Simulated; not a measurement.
Two G0W0 runs on BP (honeycomb bilayer).

The cell holds 4 atoms: 2 B and 2 P. Cell: a = 3.191 Å, b = 3.191 Å, c = 30.600 Å, α = 90.0°, β = 90.0°, γ = 120.0°. Regions: layer 1 (BP-hc), 2 atoms (1 B and 1 P); layer 2 (BP-hc), 2 atoms (1 B and 1 P). Vacuum lies along c.

```xyz
4
Lattice="3.1909 0.0000 0.0000 -1.5954 2.7634 0.0000 0.0000 0.0000 30.6000" Properties=species:S:1:pos:R:3
B     0.0000    1.8422   13.4508
P     1.5954    0.9211   13.4616
B     0.0000    0.0000   17.1492
P     1.5954    0.9211   17.1384
```

The structure was relaxed with PBEsol-D3(BJ). The runs that relaxed it are not among those shown.

The first (start PBEsol, 6×6×1 mesh, 397 empty bands, screening to 75 eV, PAW set soft_1 files; 4 threads of Intel Xeon 6975P-C (Granite Rapids), shared host) gave, on its mesh: starting gap 0.23 eV, G0W0 gap 0.36 eV, mean of 1 + 4πα/V (set by the cell height) 111.46, 25 s.

The second gave: starting gap 0.23 eV, G0W0 gap 0.32 eV, mean of 1 + 4πα/V (set by the cell height) 112.09, 6.9 s.

**Question.** What was changed in the input? Choose among start, files, mesh, bands and cutoff, frequency model or another key.

Changed: empty bands from 397 to 160 and screening cutoff (eV) from 75.0 to 41. The starting gap stayed, which rules out the functional and points to the GW step. Other changes could give like numbers; this is the one that was made.

Limits: not at the basis limit; coarse mesh for a sheet.

[Paths, hosts, dates, memory and timing lines, banners, echoed tables and standing remarks are left out of the program output.]

[Logs are printed without paths, hosts, clocks, repeated set-up lines and the standing remarks that a program may print on its own settings, such as how far it seeks lower states.]

[Runs of the session that timed out or met a known fault of the program may be left out.]

[Cells called generated may have been cut or substituted from an entry of the Crystallography Open Database or the Materials Project.]

[Hosts, paths, dates, database ids (printed as entryN), source tags and the programs' standing remarks are cut or masked in the printed files.]
